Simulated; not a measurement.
# Calculated records

### Stack of 1T-BiTeI under Bi2Te3 quintuple layer, unshifted in a perpendicular field

The cell holds 8 atoms: 1 I, 3 Bi and 4 Te. Cell: a = 4.342 Å, b = 4.342 Å, c = 33.232 Å, α = 90.0°, β = 90.0°, γ = 120.0°. Regions: layer 1: 1T-BiTeI, 3 atoms (1 I, 1 Bi and 1 Te); layer 2: Bi2Te3 quintuple layer, 5 atoms (3 Te and 2 Bi). Vacuum lies along c.

| Quantity | Value |
| --- | --- |
| method | plane-wave DFT, PBE-D3(BJ), built-in PAW (and 4 further levels or steps) |
| program | unnamed code |
| settings of one run | cutoff 420 eV, 12×12×1 k-mesh, smearing width 0.02585 eV, 2 layers, stack of 1T-BiTeI under Bi2Te3 quintuple layer, unshifted |
| cost | 12 runs, 41 min in all on 4 threads of Arm Neoverse V1, shared host (the runs of this entry) |
| notes | The program’s warnings: xc potential rough in thin density. Semilocal functionals give gaps that are too small, and excitons are not included. The field series itself is without spin-orbit coupling. |
| gap without field | 0.920 eV |
| ionisation energy, upper face | 5.19 eV |
| electron affinity, upper face | 4.27 eV |
| step between the vacuum levels | -0.342 eV |
| equivalent conductor thickness, atoms held | 16.5 Å |
| equivalent conductor thickness, atoms relaxed | 16.7 Å |
| largest split over 2k that stays linear in k at 0.2 V/Å | 2.16 eV Å |

The induced dipole equals that of a perfect conductor 16.47 Å thick, while the outer atoms lie 15.23 Å apart; an out-of-plane ε follows only once a thickness t is chosen, by 1 − 1/ε = 16.47 Å / t. The two faces differ: the vacuum level above lies 0.34 eV lower than the one below.

[Hosts, paths, dates, database ids (printed as entryN), source tags and the programs' standing remarks are cut or masked in the printed files.]

[Maps of the electrostatic potential energy from the program leave out the sawtooth potential of an applied field or a dipole correction, so their vacuum need not be flat; planar profiles and work functions include it.]
